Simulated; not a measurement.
**GeCl2 (model cell, started as rutile): from the cell to its phonons**

Task: relax GeCl2 (model cell, started as rutile), then find its harmonic phonons.

Calculated with an electronic-structure code; DFT r2SCAN, scalar-relativistic, plane waves, PAW.

This is a report of a sequence of runs, with most program output left out.

The structure was built from a prototype and need not be the compound's stable phase.

### Step 1. Starting point

The structure is tetragonal, space group P4_2/mnm (No. 136). Conventional cell: a = 6.314 Å, b = 6.314 Å, c = 4.073 Å, α = 90.00°, β = 90.00°, γ = 90.00°. Ge has 6 Cl at 2.68 to 2.72 Å nearest. Nearest to Cl lie 3 Ge at 2.68 to 2.72 Å. Farther neighbours and most contacts between anions are not listed.

Coordinates:

```cif
data_structure
_symmetry_space_group_name_H-M 'P4_2/mnm'
_symmetry_Int_Tables_number 136
_cell_length_a 6.3143
_cell_length_b 6.3143
_cell_length_c 4.0727
_cell_angle_alpha 90.000
_cell_angle_beta 90.000
_cell_angle_gamma 90.000
_cell_volume 162.38
loop_
_atom_site_label
_atom_site_type_symbol
_atom_site_symmetry_multiplicity
_atom_site_Wyckoff_symbol
_atom_site_fract_x
_atom_site_fract_y
_atom_site_fract_z
_atom_site_occupancy
Ge1 Ge 2 a 0.00000 0.00000 0.00000 1
Cl1 Cl 4 f 0.30500 0.30500 0.00000 1
```

### Step 2. Relaxation

Harmonic phonons are second derivatives at a point where the forces vanish, and they are wanted at zero stress, so atoms and cell are relaxed first.

Input file input.yaml:

```yaml
crystal:
  lattice:
    - [6.3143, 0.0, 0.0]
    - [0.0, 6.3143, 0.0]
    - [0.0, 0.0, 4.07272]
  atoms:
    - { symbol: Ge, position: [0.0, 0.0, 0.0] }
    - { symbol: Ge, position: [0.5, 0.5, 0.5] }
    - { symbol: Cl, position: [0.305, 0.305, 0.0] }
    - { symbol: Cl, position: [0.695, 0.695, 0.0] }
    - { symbol: Cl, position: [0.805, 0.195, 0.5] }
    - { symbol: Cl, position: [0.195, 0.805, 0.5] }
kpoints:
  mp_grid: { grid: [4, 4, 6] }
hamiltonian:
  xc: r2scan
scf:
  occupations: { method: gaussian, width: 0.02 }
output:
  forces: true
  stress: true
  eigenvalues: true
relax:
  adjacent_minimum: "off"
  f_tol: 0.005
  max_steps: 80
  cell: { stress_tol: 0.05 }
```

Run with:

```sh
$ dft run input.yaml --threads 8 --pin off --max-ram 14336MiB --backend cpu --events-out ev --progress --plain --runs-dir out
```

The job ended after 19 s (8 threads of Arm Neoverse N1, shared host; peak memory 1 GiB).

Relaxation path:

| step | energy less that of the first step (eV) | largest force component (eV/Å) | pressure (GPa) | volume (Å³) |
| --- | --- | --- | --- | --- |
| 1 | 0.0000 | 0.1143 | -0.89 | 162.38 |
| 2 | -0.0358 | 0.0281 | 0.04 | 157.31 |
| 3 | -0.0367 | 0.0035 | 0.01 | 157.58 |
| 4 | -0.0368 | 0.0001 | -0.01 | 157.69 |
| 5* | -0.0362 | 0.0001 | -0.01 | 157.69 |

Relaxation steps marked * repeat the geometry before them on a plane-wave basis chosen anew for their cell, so energy and pressure can jump there.

The run keeps the 16 symmetry operations that it works with, so distortions that break them were not tested.

| conventional cell, symmetrised | before | after | change |
| --- | --- | --- | --- |
| a (Å) | 6.314 | 6.321 | +0.1 % |
| b (Å) | 6.314 | 6.321 | +0.1 % |
| c (Å) | 4.073 | 3.947 | -3.1 % |
| volume (Å³/atom) | 27.06 | 26.28 | -2.9 % |

The atoms that moved most (Å, as changes of fractional coordinates times the final cell):

| atom | dx | dy | dz | length |
| --- | --- | --- | --- | --- |
| Cl4 | 0.040 | 0.040 | 0.000 | 0.056 |
| Cl3 | -0.040 | -0.040 | 0.000 | 0.056 |
| Cl6 | 0.040 | -0.040 | 0.000 | 0.056 |
| Cl5 | -0.040 | 0.040 | 0.000 | 0.056 |

Final coordinates:

```xyz
6
Lattice="6.3206 0.0000 0.0000 0.0000 6.3206 0.0000 0.0000 0.0000 3.9472" Properties=species:S:1:pos:R:3 pbc="T T T"
Ge    0.0000    0.0000    0.0000
Ge    3.1603    3.1603    1.9736
Cl    1.8879    1.8879    0.0000
Cl    4.4327    4.4327    0.0000
Cl    5.0482    1.2724    1.9736
Cl    1.2724    5.0482    1.9736
```

This step gave:

| Property | Result |
| --- | --- |
| pressure | -0.01386 GPa |
| gap on the k-mesh | 2.169 eV |
| volume per atom | 26.28 Å³ |
| direct gap on mesh | 2.524 eV |

In this step the volume went from 27.06 to 26.28 Å³/atom.

### Step 3. Relaxing to small forces for the phonons

Phonons need a cell at rest on their own settings, so the relaxation is repeated with tight tolerances on forces and stress on the k mesh and occupations of the first response run.

Input file input.yaml:

```yaml
crystal:
  lattice:
    - [6.3205931652, 0.0, 0.0]
    - [0.0, 6.3205931652, 0.0]
    - [0.0, 0.0, 3.9471626866]
  atoms:
    - { symbol: Ge, position: [0.0, 0.0, 0.0] }
    - { symbol: Ge, position: [0.5, 0.5, 0.5] }
    - { symbol: Cl, position: [0.2986924985, 0.2986924985, 0.0] }
    - { symbol: Cl, position: [0.7013075015, 0.7013075015, 0.0] }
    - { symbol: Cl, position: [0.7986924985, 0.2013075015, 0.5] }
    - { symbol: Cl, position: [0.2013075015, 0.7986924985, 0.5] }
kpoints:
  mp_grid: { grid: [4, 4, 8] }
hamiltonian:
  xc: r2scan
scf:
  occupations: { method: fixed }
output:
  forces: true
  stress: true
  eigenvalues: true
relax:
  adjacent_minimum: "off"
  f_tol: 0.001
  max_steps: 60
  cell: { stress_tol: 0.01 }
```

Run time: 14 s. Hardware: 8 threads; peak memory 1 GiB.

Little changed from the start: no atom moved by 0.005 Å and no cell edge by 0.1 %.

Numbers from this step:

```
pressure           : 0.001720 GPa
gap on the k-mesh  : 2.197 eV
volume per atom    : 26.27 Å³
direct gap on mesh : 2.521 eV
```

The largest force component left is 0.22 meV/Å and the pressure is 0.002 GPa, within the tolerances set. The cell now holds 26.27 Å³/atom.

### Step 4. Zone-centre response

The zone centre comes first: it holds the modes that light can see, as far as symmetry allows. The response to a homogeneous field gives the Born charges and the dielectric tensor.

Input file input.yaml:

```yaml
crystal:
  lattice:
    - [6.3207850091, 0.0, 0.0]
    - [0.0, 6.3207850091, 0.0]
    - [0.0, 0.0, 3.9452370847]
  atoms:
    - { symbol: Ge, position: [0.0, 0.0, 0.0] }
    - { symbol: Ge, position: [0.5, 0.5, 0.5] }
    - { symbol: Cl, position: [0.2986439101, 0.2986439101, 0.0] }
    - { symbol: Cl, position: [0.7013560899, 0.7013560899, 0.0] }
    - { symbol: Cl, position: [0.7986439101, 0.2013560899, 0.5] }
    - { symbol: Cl, position: [0.2013560899, 0.7986439101, 0.5] }
kpoints:
  mp_grid: { grid: [4, 4, 8] }
hamiltonian:
  xc: r2scan
scf:
  occupations: { method: fixed }
output:
  eigenvalues: true
phonons:
  method: dfpt
  dielectric: true
  rigid_motions: translations
```

It took 4.4 min on 8 threads; peak memory 3.9 GiB.

Numbers from this step:

```yaml
sum_rule_residual_before_enforcement: 1.34e-4 eV/Å²
miss_of_the_charge_sum_rule: 0.004620 e
estimated_error_of_the_dielectric_tensor: 0.02094
estimated_error_of_the_born_charges: 0.02502 e
point_group: 4/mmm
highest_optical_mode_at_the_zone_centre_no_lo_to_term: 246.9 cm⁻¹
lowest_optical_zone_centre_mode: -100.9 cm⁻¹
mean_high_frequency_dielectric_constant: 5.398
largest_born_charge_third_of_the_trace: 4.091 e
top_of_the_zone_centre_spectrum_with_the_field: 257.4 cm⁻¹
```

Without the LO-TO term. Patterns of degenerate modes are one choice out of their space. The modes at Γ (shares of kinetic energy by element, %) (negative means imaginary):

| mode | frequency (cm⁻¹) | symmetry | Ge % | Cl % |
| --- | --- | --- | --- | --- |
| 1 | -100.9 | Eu | 36 | 64 |
| 2 | -100.9 | Eu | 36 | 64 |
| 3 | -98.5 | B1u | 66 | 34 |
| 4 | -19.1 | B1g | 0 | 100 |
| 5 | 0.0 | acoustic | 51 | 49 |
| 6 | 0.0 | acoustic | 51 | 49 |
| 7 | 0.0 | acoustic | 51 | 49 |
| 8 | 16.5 | A2u | 49 | 51 |
| 9 | 70.5 | B1u | 34 | 66 |
| 10 | 77.9 | Eu | 23 | 77 |
| 11 | 77.9 | Eu | 23 | 77 |
| 12 | 107.0 | A2g | 0 | 100 |
| 13 | 150.4 | Eg | 0 | 100 |
| 14 | 150.4 | Eg | 0 | 100 |
| 15 | 177.7 | Eu | 91 | 9 |
| 16 | 177.7 | Eu | 91 | 9 |
| 17 | 199.1 | A1g | 0 | 100 |
| 18 | 246.9 | B2g | 0 | 100 |

Displacements in mode 2 (-100.9 cm⁻¹), the largest set to 1:
```
Ge1  0.73  0.71  0.00
Ge2  0.18  0.11  0.00
Cl3 -0.99 -1.00  0.00
Cl4 -0.99 -1.00  0.00
Cl5  0.06  0.16  0.00
Cl6  0.06  0.16  0.00
```

Displacements in mode 18 (246.9 cm⁻¹), the largest set to 1:
```
Ge1  0.00  0.00  0.00
Ge2  0.00  0.00  0.00
Cl3  1.00  1.00  0.00
Cl4 -1.00 -1.00  0.00
Cl5 -1.00  1.00  0.00
Cl6  1.00 -1.00  0.00
```

Optical modes at the zone centre, without and with the macroscopic field of the longitudinal modes; each column is sorted by frequency, so a row need not hold one and the same mode. Modes with and without the field, by row:

| rank among optical modes | no field (cm⁻¹) | q along (1, 0, 0) (cm⁻¹) | q along (0, 0, 1) (cm⁻¹) |
| --- | --- | --- | --- |
| 1 | -100.9 | -100.9 | -100.9 |
| 2 | -100.9 | -98.5 | -100.9 |
| 3 | -98.5 | -19.1 | -98.5 |
| 4 | -19.1 | 16.5 | -19.1 |
| 5 | 16.5 | 70.5 | 70.5 |
| 6 | 70.5 | 72.9 | 77.9 |
| 7 | 77.9 | 77.9 | 77.9 |
| 8 | 77.9 | 107 | 107 |
| 9 | 107 | 150.4 | 150.4 |
| 10 | 150.4 | 150.4 | 150.4 |
| 11 | 150.4 | 166.7 | 177.7 |
| 12 | 177.7 | 177.7 | 177.7 |
| 13 | 177.7 | 199.1 | 199.1 |
| 14 | 199.1 | 246.9 | 243.9 |
| 15 | 246.9 | 257.4 | 246.9 |

Born charge (rows field, columns displacement) (e), principal values of the symmetric part by kind of site:

| atom | atoms with these values | low | middle | high | mean |
| --- | --- | --- | --- | --- | --- |
| Ge1 | 2 | 3.32 | 4.20 | 4.75 | 4.09 |
| Cl3 | 4 | -3.77 | -2.10 | -0.27 | -2.05 |

In full for Ge1:

```
4.04 0.71 0.00
0.71 4.04 0.00
0.00 0.00 4.20
```

High-frequency dielectric tensor:

```
5.51 0.00 0.00
0.00 5.51 0.00
0.00 0.00 5.18
```

Transverse modes; imaginary modes are left out. Infrared lines, with heights relative to the strongest:

| position (cm⁻¹) | label | relative intensity |
| --- | --- | --- |
| 16 | A2u | 100 |
| 70 | B1u | 0.0 |
| 78 | Eu | 8.5 |
| 107 | A2g | 0.0 |
| 150 | Eg | 0.0 |
| 178 | Eu | 12 |
| 199 | A1g | 0.0 |
| 247 | B2g | 0.0 |

Before it was imposed, the acoustic sum rule was missed by 1.3e-4 eV/Å² and the charge sum rule by 0.0046 e. Small misses are needed for a sound result but don't prove that mesh and cutoff are converged. The lowest optical mode is imaginary, 100.9i cm⁻¹, so the energy falls along it.

The log warns of the k mesh: “the force constants stand on the 4×4×8 k-mesh, whose period is 12.92 times the interband length at k = (0.0000, -0.5000, -0.5000), direct gap 2.934 eV, under 14: take them and everything formed from them as unconverged”.

### Step 5. Phonons on a q mesh

The mesh has a single point along some directions, so zone-edge points there are not solved. Linear response on a 1×1×2 q mesh gives force constants as far as a supercell of that size would, and the tensors from the zone-centre run are typed in so that the long-range dipole term is interpolated apart.

input.yaml, the sections that differ from step 4:

```yaml
phonons:
  method: dfpt
  qmesh: [1, 1, 2]
  temperatures: { t_max: 1000, t_step: 50 }
  qpath:
    path:
      - [[0.0, 0.0, 0.0], [0.0, 0.5, 0.0], [0.5, 0.5, 0.0], [0.0, 0.0, 0.0], [0.0, 0.0, 0.5], [0.0, 0.5, 0.5], [0.5, 0.5, 0.5], [0.0, 0.0, 0.5]]
      - [[0.0, 0.5, 0.0], [0.0, 0.5, 0.5]]
      - [[0.5, 0.5, 0.0], [0.5, 0.5, 0.5]]
    npoints: 10
  non_analytic_term:
    high_frequency_dielectric_tensor: [[5.5075, 0.0, 0.0], [0.0, 5.5075, 0.0], [0.0, 0.0, 5.1782]]
    born_effective_charges:
      - { species: Ge, tensor: [[4.0385, 0.7144, 0.0], [0.7144, 4.0385, 0.0], [0.0, 0.0, 4.1972]] }
      - { species: Ge, tensor: [[4.0385, -0.7144, 0.0], [-0.7144, 4.0385, 0.0], [0.0, 0.0, 4.1972]] }
      - { species: Cl, tensor: [[-2.0193, -1.7481, 0.0], [-1.7481, -2.0193, 0.0], [0.0, 0.0, -2.0986]] }
      - { species: Cl, tensor: [[-2.0193, -1.7481, 0.0], [-1.7481, -2.0193, 0.0], [0.0, 0.0, -2.0986]] }
      - { species: Cl, tensor: [[-2.0193, 1.7481, 0.0], [1.7481, -2.0193, 0.0], [0.0, 0.0, -2.0986]] }
      - { species: Cl, tensor: [[-2.0193, 1.7481, 0.0], [1.7481, -2.0193, 0.0], [0.0, 0.0, -2.0986]] }
    source: "zone-centre run at this cell"
# crystal, kpoints, hamiltonian, scf, output: as in step 4
```

It took 4.8 min on 8 threads; peak memory 3.6 GiB.

Numbers from this step:

| Property | Result |
| --- | --- |
| sum-rule residual before enforcement | 1.31e-4 eV/Å² |
| lowest mode on the q mesh (acoustic modes at Γ apart) | -104.7 cm⁻¹ |
| highest frequency at a solved wavevector (no LO-TO term at Γ) | 246.9 cm⁻¹ |

Frequencies (cm⁻¹) solved at each irreducible wavevector; negative means imaginary. Frequencies by wavevector, by row:

| q in reciprocal lattice units | star | mode 1 | mode 2 | mode 3 | mode 4 | mode 16 | mode 17 | mode 18 |
| --- | --- | --- | --- | --- | --- | --- | --- | --- |
| 0 0 0 | 1 | -100.9 | -100.9 | -98.5 | -19.1 | 177.7 | 199.1 | 246.9 |
| 0 0 -0.5 | 1 | -104.7 | -104.7 | 64.2 | 64.2 | 141.8 | 209.6 | 209.6 |

Symmetry leaves 2 wavevectors to solve. The lowest mode among them, the acoustic zeros apart, lies at q = (0, 0, -0.5) and is imaginary, 104.7i cm⁻¹, so the energy falls along it.

### Step 6. What came out

```json
{
  "space group after relaxation (within 0.01 Å)": "P4_2/mnm",
  "volume per atom": "26.3 Å³",
  "gap on the k-mesh": "2.20 eV",
  "highest optical mode at the zone centre (no LO-TO term)": "247 cm⁻¹",
  "top of the zone-centre spectrum with the field": "257 cm⁻¹",
  "lowest optical zone-centre mode": "-101 cm⁻¹",
  "mean high-frequency dielectric constant": "5.40",
  "largest Born charge (third of the trace)": "4.09 e",
  "lowest mode on the q mesh (acoustic modes at Γ apart)": "-105 cm⁻¹",
  "imaginary modes on the 1×1×2 q mesh": "yes"
}
```

What this shows: Modes are clearly imaginary (beyond 10i cm⁻¹) at 2 of the 2 irreducible wavevectors, most at q = (0, 0, -0.5) (104.7i cm⁻¹), so this structure is not a minimum of the energy. Without the field, the optical modes at Γ span -101 to 247 cm⁻¹ (negative means imaginary). The highest mode in this list at Γ, 246.9 cm⁻¹, is mostly motion of Cl (100 % of the kinetic energy). With the macroscopic field of the longitudinal modes the top of the zone-centre spectrum lies at 257 cm⁻¹, against 247 cm⁻¹ without it. Among the real modes, the strongest infrared line is at 16 cm⁻¹. With the field response the log warns that the k mesh is coarse for the force constants too, so the frequencies may not be converged. The q mesh is too sparse to interpolate, so only the solved wavevectors are given. The program warns that the interpolation holds no quadrupole term, so branches close to Γ can be off in this crystal. The starting cell was built on a prototype and not taken from a measurement, so the phase need not exist. These are harmonic frequencies at zero temperature: anharmonic shifts, linewidths and thermal expansion are left out.

[Logs are printed without paths, hosts, clocks, repeated set-up lines and the standing remarks that a program may print on its own settings, such as how far it seeks lower states.]

[Hosts, paths, dates, database ids (printed as entryN), source tags and the programs' standing remarks are cut or masked in the printed files.]
